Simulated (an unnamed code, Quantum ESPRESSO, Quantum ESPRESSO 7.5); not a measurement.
# STM maps of 1T-HfTe2, 1 layer

Aim: filled- and empty-state images of 1T-HfTe2, 1 layer in the Tersoff-Hamann picture.

Method: plane-wave DFT, LDA, GBRV ultrasoft pseudopotentials (geometry and cross-check by the unnamed code with PAW datasets; geometry under PBE), in Quantum ESPRESSO 7.5.

## 1. Set-up

The cell holds 3 atoms: 2 Te and 1 Hf. Cell: a = 3.970 Å, b = 3.970 Å, c = 19.793 Å, α = 90.0°, β = 90.0°, γ = 120.0°. It derives from HfTe2. Vacuum lies along c.

## 2. Geometry from the unnamed code

The geometry comes first, from a plane-wave PAW code, so that the later runs on this slab share one structure.

Input file input.yaml:

```yaml
crystal:
  lattice:
    - [3.97, 0.0, 0.0]
    - [-1.985, 3.438120853, 0.0]
    - [0.0, 0.0, 19.7931473299]
  atoms:
    - { symbol: Te, position: [0.6666666667, 0.3333333333, 0.4041802886] }
    - { symbol: Hf, position: [0.0, 0.0, 0.5] }
    - { symbol: Te, position: [0.3333333333, 0.6666666667, 0.5958197114] }
kpoints:
  mp_grid: { grid: [12, 12, 1] }
hamiltonian:
  xc: pbe
scf:
  occupations: { method: fermi_dirac, width: 0.05 }
  convergence: { dr2_threshold: 1.0e-08 }
relax:
  f_tol: 0.02
output:
  write_potential: true
  write_density: true
  volumetric_format: npy
```

Launch:

```sh
$ dft run input.yaml --threads 4 --pin off --max-ram 8192MiB --backend cpu --events-out ev --progress --plain --runs-dir out
```

Numbers of over 12 decimals in the logs are rounded to 6 here.

Log:

```text
Engine: dft, aarch64-unknown-linux-gnu
Pseudopotentials: kind: paw
Pseudopotential: Te, paw, valence charge 16, recommended cutoff 420 eV (normal), Te.paw
Pseudopotential: Hf, paw, valence charge 26, recommended cutoff 420 eV (normal), Hf.paw
Functional definition: PBE
  parameter kappa = 0.804
  parameter beta = 0.066725
  exchange = pbe_x(kappa = kappa, mu = beta*pi^2/3)
  correlation = pbe_c(beta = beta)
Crystal: 3 atoms, lattice volume = 270.163 Å³
Basis set: ecut = 420 eV, 5335 PW (Γ), exchange–correlation on 54×54×270 points (8 copies of the dense FFT grid, shifted against one another)
Bands: 35, of which v1, the nominal top of the filled ones, is band 29 counted from 1 (28 counted from 0)
Symmetry: 12 space group operations
Space group: P-3m1 (ITA 164), of the structure as read, at distance tolerance 6.5e-5 Å
k-points: 19 of 144
Non-local potential: Te, projectors of the file, l = 0: 2, l = 1: 2, l = 2: 2, l = 3: 2
Non-local potential: Hf, projectors of the file, l = 0: 3, l = 1: 2, l = 2: 2, l = 3: 3
PAW form: soft (Blöchl's): semilocal exchange-correlation on the pseudo side does not see the compensation charge
PAW one-centre angular grid: Te, 590 points (default); XC on 64 Gauss nodes
PAW one-centre angular grid: Hf, 590 points (default); XC on 64 Gauss nodes
Initial density: superposition of atomic densities (neutral atoms: chi_scale 0, normalization atom), corrected by the library's trained network
Initial wavefunctions: pseudopotential atomic-orbital guess
Functional: x = pbe(κ = 0.804, μ = 0.219515), c = pbe(β = 0.066725)
SCF iter   1: F=—  HF=-29683.612957 eV  |F-HF|=—  |Δ(HF+E_count)|=         —  Δρ=1.14e-3  dr2=1.52e-2  ethr=1.77e-3  ⟨swp⟩=9.1  Hψ=2947  notcnv=0  defer=1
preconditioner: auto → LDOS  [insulator: Δε(μ)=0.118 eV  Ē_g=11.195 eV  σ=0.050 eV  W_gap=0.50  n_scr=54 (ndim 8)  ℏωp=12.4 eV  f_vac=0.632  D(μ)=0.86/eV (n_scr^D=4)  ε∞_Penn≈2.2  β→1.0]
SCF iter   2: F=—  HF=-29683.620603 eV  |F-HF|=—  |Δ(HF+E_count)|=   7.65e-3  Δρ=1.68e-3  dr2=5.40e-2  ethr=2.63e-5  ⟨swp⟩=3.0  Hψ=1583  notcnv=0  defer=16
SCF iter   3: F=—  HF=-29683.612152 eV  |F-HF|=—  |Δ(HF+E_count)|=   8.45e-3  Δρ=2.09e-4  dr2=2.79e-4  ethr=2.63e-5  ⟨swp⟩=2.5  Hψ=1292  notcnv=0  defer=16
SCF iter   4: F=—  HF=-29683.612121 eV  |F-HF|=—  |Δ(HF+E_count)|=   3.17e-5  Δρ=8.05e-5  dr2=3.69e-5  ethr=4.82e-7  ⟨swp⟩=2.0  Hψ=1182  notcnv=0  defer=16
SCF iter   5: F=—  HF=-29683.612120 eV  |F-HF|=—  |Δ(HF+E_count)|=   3.45e-7  Δρ=2.34e-5  dr2=1.36e-6  ethr=6.36e-8  ⟨swp⟩=2.0  Hψ=1183  notcnv=0  defer=16
SCF iter   6: F=—  HF=-29683.612166 eV  |F-HF|=—  |Δ(HF+E_count)|=   4.53e-5  Δρ=5.59e-6  dr2=1.74e-7  ethr=2.34e-9  ⟨swp⟩=2.1  Hψ=1219  notcnv=0  defer=16
SCF iter   7: F=—  HF=-29683.612166 eV  |F-HF|=—  |Δ(HF+E_count)|=   8.29e-8  Δρ=2.43e-6  dr2=3.63e-8  ethr=3.00e-10  ⟨swp⟩=2.4  Hψ=1115  notcnv=0  defer=16
SCF iter   8: F=-29683.612166 eV  HF=-29683.612166 eV  |F-HF|=1.06e-8  |Δ(HF+E_count)|=   4.56e-8  Δρ=5.98e-7  dr2=5.05e-10  ethr=1.72e-11  ⟨swp⟩=8.6  Hψ=3967  notcnv=0
SCF 1 converged in 8 iterations: F = -29683.612166 eV  dr2 = 5.05e-10
  greatest PAW one-centre occupation: 0.998 electrons in one spin orbital (limit 2), on the Hf atom at site 1 (counted from 0), in its partial waves of l = 3
relax step   1: F+E_penalty+E_count = -29683.61216581 eV  Δ(F+E_penalty+E_count) = +0.000e0 eV  max|allowed force component| = 9.931e-1 eV/Å  Δτ_max = 0.0000 Å  (8 SCF iters, accepted)
Initial density: handed on by an earlier stage of this run
Initial wavefunctions: those handed on with the density
iter 1 solved again at ethr=3.37e-4 eV; its pass at ethr=3.10e-3 eV (dr2=1.96e-1 eV) is discarded
SCF iter   1: F=—  HF=-29683.720181 eV  |F-HF|=—  |Δ(HF+E_count)|=         —  Δρ=5.22e-3  dr2=1.99e-1  ethr=3.37e-4  ⟨swp⟩=1.6  Hψ=2717  notcnv=0  defer=13
preconditioner: auto → LDOS  [metal: Δε(μ)=0.087 eV  Ē_g=11.474 eV  σ=0.050 eV  W_gap=0.39  n_scr=54 (ndim 8)  ℏωp=12.4 eV  f_vac=0.652  D(μ)=0.90/eV (n_scr^D=4)  β→1.0]
SCF iter   2: F=—  HF=-29683.725779 eV  |F-HF|=—  |Δ(HF+E_count)|=   5.60e-3  Δρ=3.87e-3  dr2=2.28e-1  ethr=3.37e-4  ⟨swp⟩=4.6  Hψ=1213  notcnv=0  defer=14
SCF iter   3: F=—  HF=-29683.689195 eV  |F-HF|=—  |Δ(HF+E_count)|=   3.66e-2  Δρ=8.96e-4  dr2=7.37e-3  ethr=3.37e-4  ⟨swp⟩=3.1  Hψ=978  notcnv=0  defer=13
SCF iter   4: F=—  HF=-29683.687887 eV  |F-HF|=—  |Δ(HF+E_count)|=   1.31e-3  Δρ=1.91e-4  dr2=7.86e-5  ethr=1.27e-5  ⟨swp⟩=2.3  Hψ=1118  notcnv=0  defer=15
SCF iter   5: F=—  HF=-29683.687895 eV  |F-HF|=—  |Δ(HF+E_count)|=   8.74e-6  Δρ=8.33e-5  dr2=1.61e-5  ethr=1.36e-7  ⟨swp⟩=2.0  Hψ=1202  notcnv=0  defer=15
SCF iter   6: F=—  HF=-29683.687884 eV  |F-HF|=—  |Δ(HF+E_count)|=   1.12e-5  Δρ=2.84e-5  dr2=1.07e-6  ethr=2.78e-8  ⟨swp⟩=2.0  Hψ=1201  notcnv=0  defer=15
SCF iter   7: F=—  HF=-29683.687935 eV  |F-HF|=—  |Δ(HF+E_count)|=   5.11e-5  Δρ=8.67e-6  dr2=1.00e-7  ethr=1.85e-9  ⟨swp⟩=2.1  Hψ=999  notcnv=0  defer=14
SCF iter   8: F=-29683.687936 eV  HF=-29683.687936 eV  |F-HF|=3.03e-8  |Δ(HF+E_count)|=   3.81e-7  Δρ=1.93e-6  dr2=6.31e-9  ethr=1.72e-11  ⟨swp⟩=9.2  Hψ=4449  notcnv=0
SCF 2 converged in 8 iterations: F = -29683.687936 eV  dr2 = 6.31e-9
  greatest PAW one-centre occupation: 0.998 electrons in one spin orbital (limit 2), on the Hf atom at site 1 (counted from 0), in its partial waves of l = 0
relax step   2: F+E_penalty+E_count = -29683.68793571 eV  Δ(F+E_penalty+E_count) = -7.577e-2 eV  max|allowed force component| = 6.695e-1 eV/Å  Δτ_max = 0.1950 Å  (8 SCF iters, accepted)
SCF iter   1: F=—  HF=-29683.739191 eV  |F-HF|=—  |Δ(HF+E_count)|=         —  Δρ=1.85e-3  dr2=2.90e-2  ethr=3.76e-4  ⟨swp⟩=4.1  Hψ=1483  notcnv=0  defer=16
preconditioner: auto → LDOS  [metal: Δε(μ)=0.081 eV  Ē_g=11.355 eV  σ=0.050 eV  W_gap=0.36  n_scr=54 (ndim 8)  ℏωp=12.4 eV  f_vac=0.644  D(μ)=0.86/eV (n_scr^D=4)  β→1.0]
SCF iter   2: F=—  HF=-29683.743222 eV  |F-HF|=—  |Δ(HF+E_count)|=   4.03e-3  Δρ=1.75e-3  dr2=5.18e-2  ethr=5.00e-5  ⟨swp⟩=3.0  Hψ=1097  notcnv=0  defer=18
SCF iter   3: F=—  HF=-29683.735400 eV  |F-HF|=—  |Δ(HF+E_count)|=   7.82e-3  Δρ=2.86e-4  dr2=3.58e-4  ethr=5.00e-5  ⟨swp⟩=2.5  Hψ=866  notcnv=0  defer=18
SCF iter   4: F=—  HF=-29683.735390 eV  |F-HF|=—  |Δ(HF+E_count)|=   9.88e-6  Δρ=1.05e-4  dr2=3.46e-5  ethr=6.18e-7  ⟨swp⟩=2.0  Hψ=1103  notcnv=0  defer=18
SCF iter   5: F=—  HF=-29683.735388 eV  |F-HF|=—  |Δ(HF+E_count)|=   2.42e-6  Δρ=3.18e-5  dr2=3.15e-6  ethr=5.96e-8  ⟨swp⟩=2.0  Hψ=1204  notcnv=0  defer=18
SCF iter   6: F=—  HF=-29683.735434 eV  |F-HF|=—  |Δ(HF+E_count)|=   4.57e-5  Δρ=1.31e-5  dr2=3.32e-7  ethr=5.42e-9  ⟨swp⟩=2.0  Hψ=1208  notcnv=0  defer=18
SCF iter   7: F=—  HF=-29683.735434 eV  |F-HF|=—  |Δ(HF+E_count)|=   6.35e-7  Δρ=3.39e-6  dr2=3.52e-8  ethr=5.73e-10  ⟨swp⟩=3.0  Hψ=1401  notcnv=0  defer=18
SCF iter   8: F=-29683.735434 eV  HF=-29683.735434 eV  |F-HF|=1.08e-8  |Δ(HF+E_count)|=   6.99e-8  Δρ=1.00e-6  dr2=2.58e-9  ethr=1.72e-11  ⟨swp⟩=8.8  Hψ=4133  notcnv=0
SCF 3 converged in 8 iterations: F = -29683.735434 eV  dr2 = 2.58e-9
relax step   3: F+E_penalty+E_count = -29683.73543431 eV  Δ(F+E_penalty+E_count) = -4.750e-2 eV  max|allowed force component| = 7.471e-2 eV/Å  Δτ_max = 0.0646 Å  (8 SCF iters, accepted)
SCF iter   1: F=—  HF=-29683.736075 eV  |F-HF|=—  |Δ(HF+E_count)|=         —  Δρ=2.18e-4  dr2=3.65e-4  ethr=7.59e-6  ⟨swp⟩=2.5  Hψ=1192  notcnv=0  defer=17
preconditioner: auto → LDOS  [metal: Δε(μ)=0.036 eV  Ē_g=11.354 eV  σ=0.050 eV  W_gap=0.18  n_scr=54 (ndim 8)  ℏωp=12.4 eV  f_vac=0.644  D(μ)=1.01/eV (n_scr^D=4)  β→1.0]
SCF iter   2: F=—  HF=-29683.736072 eV  |F-HF|=—  |Δ(HF+E_count)|=   2.68e-6  Δρ=1.59e-4  dr2=4.16e-4  ethr=6.29e-7  ⟨swp⟩=2.2  Hψ=935  notcnv=0  defer=17
SCF iter   3: F=—  HF=-29683.736024 eV  |F-HF|=—  |Δ(HF+E_count)|=   4.86e-5  Δρ=4.66e-5  dr2=2.34e-5  ethr=6.29e-7  ⟨swp⟩=2.0  Hψ=761  notcnv=0  defer=17
SCF iter   4: F=—  HF=-29683.736022 eV  |F-HF|=—  |Δ(HF+E_count)|=   1.77e-6  Δρ=1.13e-5  dr2=2.98e-7  ethr=4.03e-8  ⟨swp⟩=2.0  Hψ=1181  notcnv=0  defer=17
SCF iter   5: F=—  HF=-29683.736066 eV  |F-HF|=—  |Δ(HF+E_count)|=   4.41e-5  Δρ=2.87e-6  dr2=2.24e-8  ethr=5.15e-10  ⟨swp⟩=2.1  Hψ=1205  notcnv=0  defer=17
SCF iter   6: F=-29683.736066 eV  HF=-29683.736066 eV  |F-HF|=1.28e-8  |Δ(HF+E_count)|=   1.51e-8  Δρ=1.29e-6  dr2=2.92e-9  ethr=1.72e-11  ⟨swp⟩=9.1  Hψ=4411  notcnv=0
SCF 4 converged in 6 iterations: F = -29683.736066 eV  dr2 = 2.92e-9
relax step   4: F+E_penalty+E_count = -29683.73606604 eV  Δ(F+E_penalty+E_count) = -6.317e-4 eV  max|allowed force component| = 4.799e-3 eV/Å  Δτ_max = 0.0080 Å  (6 SCF iters, accepted)
NSCF: frozen V_eff on 19 k-points
the band table was solved once a step of the walk had ended and its energy, with any forces and stress, was formed, with the checks that follow a solve (3574 applications of the Hamiltonian). They found nothing against the state; the energy, forces and stress were not computed again (output.eigenvalues in the input reference)
WARN: The input density's exchange-correlation potential varies sharply where the density is thin. Do not read a vacuum level from v_tot or v_xc, or from such a field of the output density. On a cell that repeats whose density bears no net charge and no dipole along the vacuum's axis use v_es (v_loc + v_h of the components); under efield.dipole_correction with no amplitude use v_es + v_field, which holds any external [...]
SCF converged after 6 iterations
Free energy (F): -29683.736066 eV
Harris-Foulkes:  -29683.736066 eV  (|F-HF|=1.28e-8)
Internal energy: -29683.728478 eV  (E = F + TS)
E sigma→0 (E₀):  -29683.732272 eV
Entropy (-TS):   -0.007588 eV (-2.529 meV/atom)
Fermi energy:    0.628853 eV
--- Per-component energies (eV) ---
  E_band       = -1260.846612
  E_kinetic    = 780.647958
  E_local      = -50283.680957  (includes V_loc(G=0)·N_el)
  E_nonlocal   = -1864.548048
  E_hartree    = 24957.066371
  E_xc         = -547.253466
  E_vxc        = -472.660904  (∫ρ·V_xc dr)
  E_paw        = -16251.490625  (= ΣΔE_a)
  E_vpaw       = 665.263185  (= ΣTr[D̂ρ^β])
  E_aug_tail   = -0.000399  (compensation charges beyond the density's cutoff)
  E_ewald      = 13525.530689
  E_smearing   = -0.007588  (= −TS)
  E_closure    = 0.000000  (closes the sum)
  Σ components = -29683.736066   (vs F -29683.736066, Δ=0.00e0)
--- Forces (eV/Å), atoms counted from 1 ---
  atom   1  Te     0.00000000    -0.00000000    -0.00479921
  atom   2  Hf     0.00000000     0.00000000     0.00000000
  atom   3  Te     0.00000000     0.00000000     0.00479921
  max |Σ_I F_I| component: 0.00e0 eV/Å
--- Band table (eV; the first three rows and the last of 19) ---
  k-point 0: bands = [... 25 lower, -1.4169, -0.7981, 0.9593, 0.9593, 1.5428, 1.5428, 1.6142, 4.3888, ... 2 higher]
  k-point 1: bands = [... 25 lower, -1.3957, -0.5732, 0.1781, 0.5910, 1.5102, 1.9107, 2.0003, 4.2332, ... 2 higher]
  k-point 2: bands = [... 25 lower, -1.3535, -0.9821, -0.3850, 0.1145, 1.3101, 2.3683, 2.3761, 3.8013, ... 2 higher]
  k-point 18: bands = [... 25 lower, -2.9882, -1.8831, -1.5594, -1.5594, 2.1570, 2.6801, 2.6801, 4.4098, ... 2 higher]
--- Relaxed structure (4 steps of the walk, 4 accepted, 0 SCFs on fresh bases) ---
  F+E_penalty+E_count = -29683.73606604 eV   max|allowed force component| = 4.799e-3 eV/Å
  atoms:
    - { symbol: Te, position: [0.666667, 0.333333, 0.410369] }
    - { symbol: Hf, position: [0, 0, 0.500000] }
    - { symbol: Te, position: [0.333333, 0.666667, 0.589631] }
```

The job ended after 7.5 s (4 threads of Arm Neoverse V2, shared host; peak memory 0.84 GiB).

The steps of the relaxation:

```
step  energy less that of the first step (eV)  largest force component (eV/Å)
   1                                   0.0000                          0.9931
   2                                  -0.0758                          0.6695
   3                                  -0.1233                          0.0747
   4                                  -0.1239                          0.0048
```

The atoms that moved most (Å):

```
atom     dx     dy      dz  length
 Te1  0.000  0.000   0.122   0.122
 Te3  0.000  0.000  -0.122   0.122
```

Final coordinates:

```cif
data_structure
_symmetry_space_group_name_H-M 'P 1'
_symmetry_Int_Tables_number 1
_cell_length_a 3.9700
_cell_length_b 3.9700
_cell_length_c 19.7931
_cell_angle_alpha 90.000
_cell_angle_beta 90.000
_cell_angle_gamma 120.000
_cell_volume 270.16
loop_
_atom_site_label
_atom_site_type_symbol
_atom_site_fract_x
_atom_site_fract_y
_atom_site_fract_z
_atom_site_occupancy
Te1 Te 0.66667 0.33333 0.41037 1
Hf2 Hf 0.00000 0.00000 0.50000 1
Te3 Te 0.33333 0.66667 0.58963 1
```

The relaxation lowers the energy by 41 meV an atom.

Read from the output:

```
free energy             : -29683.7361 eV
energy at zero smearing : -29683.7323 eV
smearing term TS        : 0.007588 eV
Fermi energy            : 0.6289 eV
symmetry operations     : 12
```

(Part 1 of 5 ends here.)

[Logs are printed without paths, hosts, clocks, repeated set-up lines and the standing remarks that a program may print on its own settings, such as how far it seeks lower states.]

[Hosts, paths, dates, database ids (printed as entryN), source tags and the programs' standing remarks are cut or masked in the printed files.]

[Maps of the electrostatic potential energy from the unnamed code leave out the sawtooth potential of an applied field or a dipole correction, so their vacuum need not be flat; planar profiles and work functions include it.]
